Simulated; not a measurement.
# What other settings do to the phonons of CsHfI3 (built on the sites of a database entry of CsSnBr3), part 2 of 2

Wanted: the effect of changed and faulty phonon settings on CsHfI3 (built on the sites of a database entry of CsSnBr3).

DFT PBE, scalar-relativistic, plane waves, norm-conserving pseudopotentials.

So far, highest frequency on the path or at a solved wavevector (cm⁻¹): step 3 (response at finite wavevector) 142.

The structure was built from a prototype and need not be the compound's stable phase.

## Step 4: Test: another q mesh

The change under test: another q mesh. The response couples k to k + q. Against the base run the input also has a cap on SCF iterations.

input.yaml reads:

```yaml
crystal:
  lattice:
    - [5.8448919929, 0.0, 0.0]
    - [0.0, 5.8448919929, 0.0]
    - [0.0, 0.0, 5.8448919929]
  atoms:
    - { symbol: Cs, position: [0.0, 0.0, 0.0] }
    - { symbol: Hf, position: [0.5, 0.5, 0.5] }
    - { symbol: I, position: [0.5, 0.0, 0.5] }
    - { symbol: I, position: [0.5, 0.5, 0.0] }
    - { symbol: I, position: [0.0, 0.5, 0.5] }
kpoints:
  mp_grid: { grid: [6, 6, 6] }
hamiltonian:
  xc: pbe
  pseudopotentials: { kind: nc }
scf:
  occupations: { method: methfessel_paxton, width: 0.2 }
  max_iter: 100
output:
  eigenvalues: true
phonons:
  method: dfpt
  qmesh: [5, 5, 5]
  temperatures: { t_max: 1000, t_step: 50 }
  qpath:
    path:
      - [[0.0, 0.0, 0.0], [0.0, 0.5, 0.0], [0.5, 0.5, 0.0], [0.0, 0.0, 0.0], [0.5, 0.5, 0.5], [0.0, 0.5, 0.0]]
      - [[0.5, 0.5, 0.5], [0.5, 0.5, 0.0]]
    npoints: 10
```

On the command line:

```sh
> dft run input.yaml --threads 8 --pin off --max-ram 14336MiB --backend cpu --events-out ev --progress --plain --runs-dir out
```

Numbers of over 12 decimals in the logs are rounded to 6 here.

What it wrote:

```text
Warning: the 6x6x6 k mesh does not hold 124 of the 125 requested q, among them q = (0, 0, 0.2) of phonons.qmesh (the mesh's divisions times q: (0, 0, 1.200000)), which it misses, and the deck smears. If the converged state has partly filled bands (fractional occupations, or a band filled at one k or k + q and empty at another: a metal; a gapped crystal whose smearing reaches a band edge, as Fermi-Dirac does for a gap under about twenty widths; or one whose k mesh leaves the Fermi level beyond a band edge at some k + q) the run will refuse this, after the SCF or at the pair pass of the first q whose k + q partners show such bands. [rest of the remark cut]
Warning: the 6x6x6 k mesh does not hold 124 of the 125 requested q, among them q = (0, 0, 0.2) of phonons.qmesh (the mesh's divisions times q: (0, 0, 1.200000)), which it misses. Where each spin channel of the converged state fills one whole number of bands, its own, at every k and k + q (a gapped crystal under scf.occupations.method: fixed, without spin polarisation, is such a state), the run solves such a q all the [...]
zone centre: on kpoints.mp_grid the ground state, and the responses unless they are solved on pairs of k-points, stand on 64 of the mesh's 216 k-points, reduced under 8 symmetry operations, with k and −k counted as one. Each operation leaves every solved displacement unchanged or reverses it
Engine: dft, aarch64-unknown-linux-gnu
Pseudopotentials: kind: nc
Pseudopotential: Cs, nc, valence charge 9, recommended cutoff 680.284656 eV (normal), Cs.nc.paw
Pseudopotential: Hf, nc, valence charge 26, recommended cutoff 1143 eV (normal), Hf.nc.paw
Pseudopotential: I, nc, valence charge 7, recommended cutoff 952.398519 eV (normal), I.nc.paw
Functional definition: PBE
  parameter kappa = 0.804
  parameter beta = 0.066725
  exchange = pbe_x(kappa = kappa, mu = beta*pi^2/3)
  correlation = pbe_c(beta = beta)
Crystal: 5 atoms, lattice volume = 199.678 Å³
Basis set: ecut = 1143 eV (smoothed over ±3.0 %; plane waves to 1189.2 eV, density to 4756.7 eV), 18805 PW (Γ), exchange–correlation on 144×144×144 points (8 copies of the dense FFT grid, shifted against one another)
Bands: 34, of which v1, the nominal top of the filled ones, is band 28 counted from 1 (27 counted from 0)
Symmetry: 48 space group operations
k-points: 64 of 216 (irreducible under 8 space group operations)
Non-local potential: Cs, projectors of the file, l = 0: 2, l = 1: 2, l = 2: 2, l = 3: 2
Non-local potential: Hf, projectors of the file, l = 0: 2, l = 1: 2, l = 2: 2, l = 3: 2
Non-local potential: I, projectors of the file, l = 0: 2, l = 1: 2, l = 2: 2, l = 3: 2
Initial density: superposition of atomic densities (chi_scale 0.1, normalization cell, long waves kept (reshape's long-wave potential 0.00 eV rms))
[...]
SCF iter  10: F=—  HF=-8934.951462 eV  |F-HF|=—  |Δ(HF+E_count)|=   4.06e-8  S|Δr|=    0.00e0  Δρ=2.89e-6  dr2=5.68e-8  ethr=5.78e-10  ⟨swp⟩=2.3  Hψ=3463  notcnv=0  defer=171
[...]
SCF 1 converged in 13 iterations: F = -8934.951462 eV  dr2 = 7.88e-12
k-points: 20 of 216
[...]
eigensolver tolerance schedule: the retry pair's looser diagonalisation over-reported the residual by 14079.61 of it (diagonalisation noise at an unbounded share of the residual, at the tolerance the schedule requests for it); recorded, not acted on — ethr = c·dr2/N_el stays at c = 1.0e-1
[...]
SCF 2 converged in 10 iterations: F = -8934.951462 eV  dr2 = 1.20e-12
phonons: the bands overlap, so this run is a metal and interpolates without the dipole-dipole term. If the crystal is really an insulator or semiconductor, its LO-TO splitting is missing
DFPT response loops at Γ: preconditioner auto → Kerker (q_TF=auto, 2.207 Å⁻¹) (partly filled bands, converged f_vac=0.036); β = 1.00, the filter's whole step (`scf.mixing.beta` (0.50) is not read by the response loops under this deck's `scf.mixing.preconditioner`; to damp them name `kerker` or `kerker_dos`, under which they read `scf.mixing.beta`, and type it under 1.00, their step now; both keys bind the ground state too); Broyden in place of MSR1
Step failed. What follows is not a result of the run: it is the report of the last solve that finished, which converged after 13 SCF iterations.
Free energy (F): -8934.951462 eV
Harris-Foulkes:  -8934.951462 eV  (|F-HF|=0.00e0)
Internal energy: -8934.933097 eV  (E = F + TS)
E sigma→0 (E₀):  -8934.946871 eV
Entropy (-TS):   -0.018365 eV (-3.673 meV/atom)
Fermi energy:    8.191954 eV
--- Per-component energies (eV) ---
  E_band       = -343.330332
  E_kinetic    = 4190.197194
  E_local      = -10249.358269  (includes V_loc(G=0)·N_el)
  E_nonlocal   = -1033.186805
  E_hartree    = 3927.465806
  E_xc         = -1536.999926
  E_vxc        = -1105.914023  (∫ρ·V_xc dr)
  E_ewald      = -4233.051098
  E_smearing   = -0.018365  (= −TS)
  E_closure    = 0.000000  (closes the sum)
  Σ components = -8934.951462   (vs F -8934.951462, Δ=0.00e0)
--- Band table (eV; the first three rows and the last of 64) ---
  k-point 0: bands = [... 24 lower, 4.6069, 4.6069, 4.6069, 7.1662, 7.1662, 7.1662, 7.6961, 8.6377, ... 8 higher]
  k-point 1: bands = [... 24 lower, 4.1535, 4.5058, 4.5058, 7.1868, 7.5214, 7.5214, 7.9993, 8.6484, ... 8 higher]
  k-point 2: bands = [... 24 lower, 3.9118, 4.3894, 4.3894, 7.2296, 8.1402, 8.2303, 8.2303, 8.6620, ... 8 higher]
  k-point 63: bands = [... 24 lower, 4.9473, 4.9473, 4.9473, 9.1924, 9.1924, 9.1924, 9.6923, 9.9715, ... 8 higher]
End of that report.
Error: the 6x6x6 k mesh cannot serve 124 of the 125 requested q, among them q = (0, 0, 0.2) of phonons.qmesh (the mesh's divisions times q: (0, 0, 1.200000)), which it misses, and this state has partly filled bands (fractional occupations, or a band filled at one k or k + q and empty at another: a metal; a gapped crystal whose smearing reaches a band edge, as Fermi-Dirac does for a gap under about twenty widths; or one whose k mesh leaves the Fermi level beyond a band edge at some k + q). For such a state the DFPT dynamical matrix is right only where every k + q is again a mesh point; [rest of the remark cut]
```

The job ended after 50 s (8 threads of Arm Neoverse V1, shared host; peak memory 4.7 GiB).

The run ended with an error after its SCF cycle had converged; no result of it is taken.

The fault put into the input: a q mesh that the k mesh doesn't hold.

## Step 5: Test: a typed displacement of 0.0005 Å

The change under test: a typed displacement of 0.0005 Å. A short step drowns in force noise and a long one picks up anharmonic terms. Against the base run the input also has finite displacements, to which this key belongs, in place of linear response, in the unit cell.

input.yaml, the sections that differ from step 4:

```yaml
scf:
  occupations: { method: methfessel_paxton, width: 0.2 }
phonons:
  method: fd
  supercell: [1, 1, 1]
  amplitude: 0.0005
# crystal, kpoints, hamiltonian, output: as in step 4
```

What it wrote:

```text
[...]
Crystal: 5 atoms, lattice volume = 199.678 Å³
Basis set: ecut = 1143 eV, 17461 PW (Γ), exchange–correlation on 144×144×144 points (8 copies of the dense FFT grid, shifted against one another)
Bands: 34, of which v1, the nominal top of the filled ones, is band 28 counted from 1 (27 counted from 0)
Symmetry: 48 space group operations
k-points: 20 of 216
[...]
SCF iter   1: F=—  HF=-8938.879470 eV  |F-HF|=—  |Δ(HF+E_count)|=         —  Δρ=5.93e-2  dr2=1.81e1  ethr=3.10e-3  ⟨swp⟩=8.2  Hψ=3133  notcnv=0
[...]
SCF iter  14: F=-8934.951470 eV  HF=-8934.951470 eV  |F-HF|=0.00e0  |Δ(HF+E_count)|=  1.09e-11  S|Δr|=    0.00e0  Δρ=1.49e-8  dr2=5.02e-13  ethr=1.00e-12  ⟨swp⟩=11.0  Hψ=4688  notcnv=0
SCF 1 converged in 14 iterations: F = -8934.951470 eV  dr2 = 5.02e-13
Symmetry: 6 space group operations
k-points: 32 of 216 (time reversal used)
[...]
SCF iter   6: F=-8934.951470 eV  HF=-8934.951470 eV  |F-HF|=1.82e-12  |Δ(HF+E_count)|=  1.82e-12  S|Δr|=    0.00e0  Δρ=1.41e-8  dr2=2.30e-13  ethr=1.00e-12  ⟨swp⟩=5.4  Hψ=6549  notcnv=0
SCF 2 converged in 6 iterations: F = -8934.951470 eV  dr2 = 2.30e-13
[...]
SCF iter   9: F=-8934.951470 eV  HF=-8934.951470 eV  |F-HF|=1.82e-12  |Δ(HF+E_count)|=  1.82e-12  S|Δr|=    0.00e0  Δρ=8.27e-9  dr2=1.86e-13  ethr=1.00e-12  ⟨swp⟩=7.0  Hψ=5804  notcnv=0
SCF 3 converged in 9 iterations: F = -8934.951470 eV  dr2 = 1.86e-13
Symmetry: 2 space group operations
k-points: 68 of 216 (time reversal used)
[...]
SCF iter   7: F=-8934.951470 eV  HF=-8934.951470 eV  |F-HF|=1.82e-12  |Δ(HF+E_count)|=  1.82e-12  S|Δr|=    0.00e0  Δρ=3.43e-9  dr2=3.27e-14  ethr=1.00e-12  ⟨swp⟩=6.1  Hψ=10593  notcnv=0
SCF 4 converged in 7 iterations: F = -8934.951470 eV  dr2 = 3.27e-14
SCF converged after 14 iterations
[...]
Free energy (F): -8934.951470 eV
[...]
Internal energy: -8934.933106 eV  (E = F + TS)
E sigma→0 (E₀):  -8934.946879 eV
Entropy (-TS):   -0.018365 eV (-3.673 meV/atom)
Fermi energy:    8.191954 eV
[...]
--- Band table (eV; the first three rows and the last of 20) ---
  k-point 0: bands = [... 24 lower, 4.6069, 4.6069, 4.6069, 7.1662, 7.1662, 7.1662, 7.6961, 8.6377, ... 2 higher]
  k-point 1: bands = [... 24 lower, 4.1535, 4.5058, 4.5058, 7.1868, 7.5214, 7.5214, 7.9993, 8.6484, ... 2 higher]
  k-point 2: bands = [... 24 lower, 3.9118, 4.3894, 4.3894, 7.2296, 8.1402, 8.2303, 8.2303, 8.6620, ... 2 higher]
  k-point 19: bands = [... 24 lower, 4.9473, 4.9473, 4.9473, 9.1924, 9.1924, 9.1924, 9.6923, 9.9715, ... 2 higher]
--- Phonons: 3 displaced members + reference (amplitude 0.0005 Å, Σ member SCF iterations 22) ---
  symmetry images taken by strict's conditions (phonons.symmetry_images: auto; settled by no image being taken that strict refuses)
  ASR residual: 2.938e-3 → 0.000e0 eV/Å²; symmetrization residual: 6.417e-4 eV/Å²
  largest component of a force at the reference: 2.7e-27 eV/Å
  ASR residual per site (eV/Å²): 2.56e-5 2.94e-3 2.94e-4 2.94e-4 2.94e-4
[...]
```

Elapsed: 64 s, on 8 threads; peak memory 2.4 GiB.

This step gave:

```yaml
sum_rule_residual_before_enforcement: 0.002938 eV/Å²
lowest_optical_zone_centre_mode: 31.44 cm⁻¹
```

Patterns of degenerate modes are one choice out of their space. The modes at Γ (shares of kinetic energy by element, %):

| mode | frequency (cm⁻¹) | symmetry | Cs % | Hf % | I % |
| --- | --- | --- | --- | --- | --- |
| 1 | 0.0 | acoustic | 19 | 26 | 55 |
| 2 | 0.0 | acoustic | 19 | 26 | 55 |
| 3 | 0.0 | acoustic | 19 | 26 | 55 |
| 4 | 31.4 | T1u | 70 | 19 | 10 |
| 5 | 31.4 | T1u | 70 | 19 | 10 |
| 6 | 31.4 | T1u | 70 | 19 | 10 |
| 7 | 40.4 | T2u | 0 | 0 | 100 |
| 8 | 40.4 | T2u | 0 | 0 | 100 |
| 9 | 40.4 | T2u | 0 | 0 | 100 |
| 10 | 55.5 | T1u | 10 | 22 | 68 |
| 11 | 55.5 | T1u | 10 | 22 | 68 |
| 12 | 55.5 | T1u | 10 | 22 | 68 |
| 13 | 141.9 | T1u | 0 | 33 | 67 |
| 14 | 141.9 | T1u | 0 | 33 | 67 |
| 15 | 141.9 | T1u | 0 | 33 | 67 |

With finite displacements and a typed displacement of 0.0005 Å in place of linear response, the modes at Γ move by less than 0.1 cm⁻¹.

## Step 6: Results

| Item | Value |
| --- | --- |
| highest optical mode at the zone centre (no LO-TO term), base | 142 cm⁻¹ |
| lowest optical zone-centre mode, base | 31.5 cm⁻¹ |
| highest optical mode at the zone centre (no LO-TO term), a typed displacement of 0.0005 Å | 142 cm⁻¹ |
| lowest optical zone-centre mode, a typed displacement of 0.0005 Å | 31.4 cm⁻¹ |

In words: With another q mesh the run ended with an error: a q mesh that the k mesh doesn't hold. With finite displacements and a typed displacement of 0.0005 Å in place of linear response, the modes at Γ move by less than 0.1 cm⁻¹. With no gap, or one that is small against the smearing, the frequencies hang on the k mesh and the smearing, most of all near Kohn anomalies. Spin-orbit coupling is left out, which can matter for the heavy elements here. A phonon run warned that its eigensolver left some bands unconverged in a pass. The starting cell was built on a prototype and not taken from a measurement, so the phase need not exist. These are harmonic frequencies at zero temperature: anharmonic shifts, linewidths and thermal expansion are left out.

[Logs are printed without paths, hosts, clocks, repeated set-up lines and the standing remarks that a program may print on its own settings, such as how far it seeks lower states.]

[Hosts, paths, dates, database ids (printed as entryN), source tags and the programs' standing remarks are cut or masked in the printed files.]
